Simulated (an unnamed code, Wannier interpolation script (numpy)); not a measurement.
# 2H NiS2 monolayer: spin Hall conductivity from Wannier functions

Aim: the intrinsic spin Hall conductivity of 2H NiS2 monolayer and its change with filling.

Method: PBE, plane waves, spinors with spin–orbit coupling; Wannier interpolation on the unnamed code's states.

Most raw output is cut from this account.

**1. The structure**

The cell holds 3 atoms: 1 Ni and 2 S. Cell: a = 2.917 Å, b = 2.917 Å, c = 15.970 Å, α = 90.0°, β = 90.0°, γ = 120.0°. own sheet built from covalent radii, 13 A of vacuum; start for a relaxation. Vacuum lies along c.

Coordinates:

```cif
data_structure
_symmetry_space_group_name_H-M 'P 1'
_symmetry_Int_Tables_number 1
_cell_length_a 2.9175
_cell_length_b 2.9175
_cell_length_c 15.9700
_cell_angle_alpha 90.000
_cell_angle_beta 90.000
_cell_angle_gamma 120.000
_cell_volume 117.72
loop_
_atom_site_label
_atom_site_type_symbol
_atom_site_fract_x
_atom_site_fract_y
_atom_site_fract_z
_atom_site_occupancy
Ni1 Ni 0.00000 0.00000 0.50000 1
S2 S 0.33333 0.66667 0.59286 1
S3 S 0.33333 0.66667 0.40714 1
```

 

**2. Coarse relaxation**

The built sheet is only a guess, so atoms and in-plane cell are relaxed first, cheaply: no spin–orbit coupling and a coarse mesh. The height of the cell is held.

input.yaml

```yaml
crystal:
  lattice:
    - [2.91746, 0.0, 0.0]
    - [-1.45873, 2.526594, 0.0]
    - [0.0, 0.0, 15.97]
  atoms:
    - { symbol: Ni, position: [0.0, 0.0, 0.5] }
    - { symbol: S, position: [0.33333333, 0.66666667, 0.59286064] }
    - { symbol: S, position: [0.33333333, 0.66666667, 0.40713936] }
kpoints:
  mp_grid: { grid: [7, 7, 1] }
scf:
  occupations: { method: fermi_dirac, width: 0.05 }
  max_iter: 100
hamiltonian:
  xc: pbe
relax:
  adjacent_minimum: "off"
  f_tol: 0.05
  max_steps: 40
  cell: { fix: [c, alpha, beta] }
```

The run is started by

```
dft run input.yaml --threads 4 --pin off --max-ram 10240MiB --backend cpu --events-out ev --progress --plain --runs-dir out
```

Wall time 8 s (4 threads of Arm Neoverse V2, shared host); peak memory 0.4 GiB.

The steps of the relaxation:

| step | energy less that of the first step (eV) | largest force component (eV/Å) | pressure (GPa) | volume (Å³) |
| --- | --- | --- | --- | --- |
| 1 | 0.0000 | 0.5764 | 4.39 | 117.72 |
| 2 | -0.2301 | 0.2125 | 1.46 | 127.56 |
| 3 | -0.4095 | 0.2438 | 0.28 | 139.82 |
| 4 | -0.4856 | 0.2236 | -0.27 | 151.75 |
| 5 | -0.5278 | 0.2594 | -0.46 | 160.27 |
| 6 | -0.1945 | 3.1378 | 0.69 | 174.25 |
| 7 | -0.5318 | 0.1502 | -0.20 | 160.14 |
| 8 | -0.5349 | 0.0443 | 0.03 | 161.36 |
| 9 | -0.5350 | 0.0015 | -0.09 | 161.67 |
| 10* | -0.6288 | 0.0128 | 0.82 | 161.67 |
| 11 | -0.6592 | 0.0284 | 0.37 | 166.92 |
| 12 | -0.6705 | 0.0983 | 0.14 | 172.43 |
| 13 | -0.6708 | 0.0485 | -0.04 | 172.41 |
| 14* | -0.6713 | 0.0488 | -0.05 | 172.41 |

Relaxation steps marked * repeat the geometry before them on a plane-wave basis chosen anew for their cell, so energy and pressure can jump there. Relaxation step 6 was tried and not accepted.

Forces are held to the 12 operations that the run works with; a distortion that breaks them can't arise in this run.

```
cell as run  before  after   change
      a (Å)   2.917  3.531  +21.0 %
      b (Å)   2.917  3.531  +21.0 %
```

The atoms that moved most (Å, along periodic axes as changes of fractional coordinates times the final cell, across vacuum about the mean position):

```csv
atom,dx,dy,dz,length
S2,0.000,0.000,-0.417,0.417
S3,0.000,0.000,0.417,0.417
```

The relaxed structure:

```xyz
3
Lattice="3.5308 0.0000 0.0000 -1.7654 3.0577 0.0000 0.0000 0.0000 15.9700" Properties=species:S:1:pos:R:3
Ni    0.0000    0.0000    7.9850
S     0.0000    2.0385    9.0510
S     0.0000    2.0385    6.9190
```

**3. Relaxation**

A finer mesh and a tighter force limit carry the relaxation on; a new start also renews the basis for the changed cell.

input.yaml

```yaml
crystal:
  lattice:
    - [3.5307588201, 0.0, 0.0]
    - [-1.7653794101, 3.0577268329, 0.0]
    - [0.0, 0.0, 15.97]
  atoms:
    - { symbol: Ni, position: [0.0, 0.0, 0.5] }
    - { symbol: S, position: [0.3333333333, 0.6666666667, 0.5667510851] }
    - { symbol: S, position: [0.3333333333, 0.6666666667, 0.4332489149] }
kpoints:
  mp_grid: { grid: [8, 8, 1] }
scf:
  occupations: { method: fermi_dirac, width: 0.05 }
  max_iter: 100
hamiltonian:
  xc: pbe
relax:
  adjacent_minimum: "off"
  f_tol: 0.01
  max_steps: 60
  cell: { fix: [c, alpha, beta] }
```

Wall time 2.8 s (4 threads); peak memory 0.4 GiB; 9.7 s of CPU time.

Little changed from the start: no atom moved by 0.005 Å and no cell edge by 0.1 %.

The relaxations use PAW potentials, the runs below norm-conserving ones.

**4. The state with spin–orbit coupling**

Without spin–orbit coupling the spin Hall conductivity of a non-magnetic crystal vanishes, so the run uses two-component states. It also sets the energy scale for the windows of the Wannier step. A path through the zone is solved too, as a test for the model.

input.yaml

```yaml
crystal:
  lattice:
    - [3.5328717297, 0.0, 0.0]
    - [-1.7664358649, 3.0595566662, 0.0]
    - [0.0, 0.0, 15.97]
  atoms:
    - { symbol: Ni, position: [0.0, 0.0, 0.5] }
    - { symbol: S, position: [0.3333333333, 0.6666666667, 0.5665466181] }
    - { symbol: S, position: [0.3333333333, 0.6666666667, 0.4334533819] }
kpoints:
  mp_grid: { grid: [7, 7, 1] }
  band_path:
    path:
      - [0.0, 0.0, 0.0]
      - [0.5, 0.0, 0.0]
      - [0.3333333333, 0.3333333333, 0.0]
      - [0.0, 0.0, 0.0]
    npoints: 15
scf:
  occupations: { method: fermi_dirac, width: 0.05 }
  n_extra_bands: 8
  max_iter: 120
hamiltonian:
  xc: pbe
  pseudopotentials: { kind: nc_fr }
magnetization:
  noncollinear: true
  spin_orbit: true
basis:
  ecutwfc: 1070.0
output:
  write_bands: true
  eigenvalues: true
checkpoint:
  write: ck
```

It took 39 s on 4 threads; peak memory 2 GiB; 2.5 min of CPU time.

This step gave:

| Property | Result |
| --- | --- |
| Fermi energy | 0.2001 eV |

The run, held to time reversal, converged; its Fermi energy lies at 0.20 eV on this program's zero.

The cutoff lies under the one recommended for these potentials, to save time; total energies need not be converged at it.

**5. Topological invariants**

The run restarts from the converged density, follows the filled states over planes of the zone, and reads parities where the symmetry of the state allows it.

input.yaml, the sections that differ from step 4:

```yaml
kpoints:
  mp_grid: { grid: [7, 7, 1] }
checkpoint:
  read: ck
output:
  topological_invariants: true
# crystal, scf, hamiltonian, magnetization, basis: as in step 4
```

The job ended after 35 s (4 threads; peak memory 1.8 GiB; 2.2 min of CPU time).

Planes of the zone:

```
normal   place                         result
    b3  centre  bands touch or are unresolved
```

The lowest 30 bands and the next ones touch, or come too close for this mesh to tell, so no index of the whole zone is read.

**6. Wannier functions**

The dense sums are done on a tight-binding model made from this coarse mesh. The frozen window covers the Fermi energy, where the model has to be best; the outer window reaches high to give the trial orbitals states to project on.

Trial orbitals: Ni 4s, Ni 3d, S 3s and S 3p (28 spinor functions). The windows are counted from the Fermi energy of the run before: outer to 10.4 eV above it, frozen to 1.8 eV.

Changes to input.yaml since step 5:

```diff
@@ -25,3 +25,12 @@
   read: ck
+  post_process_only: true
 output:
-  topological_invariants: true
+  wannier:
+    kmesh: [5, 5, 1]
+    projections:
+      - { species: Ni, l: s, shell: 4 }
+      - { species: Ni, l: d, shell: 3 }
+      - { species: S, l: s, shell: 3 }
+      - { species: S, l: p, shell: 3 }
+    seedname: w
+    disentanglement: { window: [-17.13, 10.56], frozen_window: [-17.13, 1.97] }
```

The job ended after 43 s (4 threads; peak memory 1.8 GiB).

The run warns that some states missed the solver's threshold; the test on the path below shows whether that reached the model.

The run wrote the overlaps, projections and energies for the next step.

**7. Berry-phase sums**

The spin Berry curvature peaks sharply where spin–orbit coupling splits states near the Fermi energy, so the sum is repeated on finer meshes, and a temperature smooths the occupation step.

A script picks the subspace from the projections, lowers the spread by a short descent, and takes spin and orbital operators from the orthonormalised projections. Pairs of states closer than 0.02 eV are damped in the spin and orbital sums (the key broadening serves the optics alone). Meshes are rounded to multiples of the Wannier mesh, and the results are averaged over the point group, which imposes its zeros and equalities. The tops of the windows are set anew from the energies on the Wannier mesh. The cell holds 16.0 Å along the normal, vacuum included. Logs give S/cm of that cell; tables and results give the sheet's conductance, and components with a current or field along the normal have no meaning.

berry.in

```
seed = w
model = projections
fermi_energy = 0.20011
temperature = 100
threads = 4
electrons = 22
meshes = 55 55 1  115 115 1  170 170 1
reduce_mesh = true
outer_window = -17.13 9.85
frozen_window = -17.13 2.22
subspace_iterations = 15
spread_steps = 150
start = atomic
broadening = 0.1
plane = -0.5 -0.5 -0.0  1 0 0  0 1 0
plane_points = 61
node_window = 0.2
node_mesh = 14
bands_file = bands.tsv
path = 0 0 0  0.5 -0 0  0.33333333 0.33333333 0  0 0 0
check_window = 1.5
```

The run is started by

```
python berry.py berry.in
```

The job ended after 6.7 s (4 threads; peak memory 0.15 GiB).

The model follows the run's bands within 1.5 eV of the Fermi energy to 6.1 meV r.m.s. and 24 meV at worst, inside the 50 and 400 meV that were set as limits.

Wannier model against the run's bands. The electronic bands at the labelled points (eV, zero at the Fermi level of the self-consistent run; # counts the bands kept):

```
          point    #13    #14    #15    #16    #17   #18   #19   #20
              Γ   0.02   0.02   0.09   0.09   0.18  0.18  0.19  0.19
0.47 of the way  -1.12  -1.12  -0.82  -0.82   0.37  0.37  0.88  0.88
              M  -1.82  -1.82  -1.58  -1.58   0.57  0.57  1.84  1.84
0.47 of the way  -2.00  -1.96  -1.50  -1.33   0.25  0.28  1.90  1.91
              K  -2.28  -2.24  -1.46  -1.28  -0.01  0.04  2.00  2.01
0.47 of the way  -1.51  -1.48  -1.20  -1.05   0.22  0.24  1.30  1.30
              Γ   0.02   0.02   0.09   0.09   0.18  0.18  0.19  0.19
```

The same for DFT:

| point | #13 | #14 | #15 | #16 | #17 | #18 | #19 | #20 |
| --- | --- | --- | --- | --- | --- | --- | --- | --- |
| Γ | 0.02 | 0.02 | 0.09 | 0.09 | 0.18 | 0.18 | 0.19 | 0.19 |
| M | -1.82 | -1.82 | -1.59 | -1.59 | 0.58 | 0.58 | 1.85 | 1.85 |
| K | -2.27 | -2.23 | -1.45 | -1.27 | -0.01 | 0.04 | 2.00 | 2.01 |
| Γ | 0.02 | 0.02 | 0.09 | 0.09 | 0.18 | 0.18 | 0.19 | 0.19 |

On the meshes from coarse to fine the spin Hall component z:xy at 100 K reads 0.430, 0.425 and 0.427 (hbar/e) e²/h. The last step changes it by under 1 %, so at the Fermi energy the sum has settled for this model.

T = 100 K, mesh [170, 170, 1]. The spin Hall conductivity, z:xy by shift of the Fermi energy, zero at the neutral filling:

shift of the Fermi energy (eV), spin Hall conductivity, z:xy ((hbar/e) e²/h) and a bar from the least value:
```
    -1.50      0.331 #####################
    -1.40      0.280 ###################
    -1.30      0.272 ###################
    -1.20      0.268 ###################
    -1.10      0.245 ###################
    -1.00      0.184 #################
    -0.90      0.120 ################
    -0.80      0.072 ###############
    -0.65      0.015 #############
    -0.55     -0.028 ############
    -0.45     -0.090 ###########
    -0.35     -0.189 #########
    -0.25     -0.368 #####
    -0.15     -0.579 
    -0.05      0.080 ###############
     0.00      0.427 #######################
     0.05      0.747 ##############################
     0.15      0.492 ########################
     0.25      0.159 #################
     0.35      0.060 ##############
     0.45      0.032 ##############
     0.55      0.020 ##############
     0.65      0.016 #############
     0.80      0.014 #############
     0.90      0.012 #############
     1.00      0.012 #############
     1.10      0.011 #############
     1.20      0.009 #############
     1.30      0.009 #############
     1.40      0.008 #############
     1.50      0.007 #############
```

Sign(Ω) log10(1 + |Ω|/Å²), Ω along z of the filled states over k along [1.0, 0.0, 0.0] and k along [0.0, 1.0, 0.0].

Values, 12 rows by 16 columns, each cell a mean:
```
-0.05  0.21  0.38  0.47  0.50  0.46  0.34  0.14 -0.14 -0.33 -0.44 -0.48 -0.47 -0.45 -0.38 -0.23
-0.34 -0.14  0.12  0.32  0.44  0.45  0.33  0.13 -0.14 -0.34 -0.44 -0.45 -0.38 -0.36 -0.44 -0.42
-0.47 -0.38 -0.19  0.04  0.20  0.25  0.21  0.09 -0.12 -0.34 -0.46 -0.48 -0.41 -0.30 -0.42 -0.47
-0.50 -0.48 -0.38 -0.17  0.00 -0.15 -0.29 -0.11 -0.02 -0.24 -0.44 -0.50 -0.48 -0.45 -0.45 -0.47
-0.41 -0.41 -0.37 -0.21  0.14  0.21 -0.43 -0.49  0.31  0.22 -0.19 -0.37 -0.40 -0.40 -0.39 -0.40
-0.19 -0.18 -0.16 -0.10  0.06  0.33  0.43 -0.14  0.59  0.53  0.17 -0.09 -0.16 -0.17 -0.17 -0.18
 0.18  0.17  0.17  0.16  0.09 -0.17 -0.53 -0.59  0.14 -0.43 -0.33 -0.06  0.10  0.16  0.18  0.19
 0.40  0.39  0.40  0.40  0.37  0.19 -0.22 -0.31  0.49  0.43 -0.21 -0.14  0.21  0.37  0.41  0.41
 0.47  0.45  0.45  0.48  0.50  0.44  0.24  0.02  0.11  0.29  0.15  0.00  0.17  0.38  0.48  0.50
 0.47  0.42  0.30  0.41  0.48  0.46  0.34  0.12 -0.09 -0.21 -0.25 -0.20 -0.04  0.19  0.38  0.47
 0.42  0.44  0.36  0.38  0.45  0.44  0.34  0.14 -0.13 -0.33 -0.45 -0.44 -0.32 -0.12  0.14  0.34
 0.23  0.38  0.45  0.47  0.48  0.44  0.33  0.14 -0.14 -0.34 -0.46 -0.50 -0.47 -0.38 -0.21  0.05
```
Columns: k along [1.0, 0.0, 0.0] from -0.5 to 0.5; rows upwards: k along [0.0, 1.0, 0.0] from -0.5 to 0.5.

**8. By hand**

The log gives 103.7 (ħ/e) × S/cm for a cell 15.97 Å high. A sheet's conductance is that value times the height: 103.7 S/cm × 15.97×10⁻⁸ cm = 1.656×10⁻⁵ S. One quantum is e²/h = 3.874×10⁻⁵ S, so the sheet carries 0.427 (ħ/e) × e²/h, whatever the vacuum.

**9. Results**

| Quantity | Value |
| --- | --- |
| spin Hall conductivity z:xy (spin:current,field) at 100 K | 0.427 (hbar/e) e²/h |
| Wannier functions | 28, miss along the path 6.1 meV r.m.s. near the Fermi energy |

What this shows: The spin Hall conductivity z:xy is 0.427 (hbar/e) e²/h. The curvature on the map reaches about 15 Å². Only the intrinsic part is computed; wherever there are carriers, scattering adds side-jump and skew parts of either sign.

[Logs and program files are shortened in this print: banners, set-up blocks, solver, clock and traceback lines can be left out without a mark of their own.]

[Logs are printed without paths, hosts, clocks, repeated set-up lines and the standing remarks that a program may print on its own settings, such as how far it seeks lower states.]

[Hosts, paths, dates, database ids (printed as entryN), source tags and the programs' standing remarks are cut or masked in the printed files.]

[Where a cell is said to come from a database of computed structures, the database is the Materials Project.]

[Lattice constants of own cells that a recipe calls measured were typed without a cited source.]
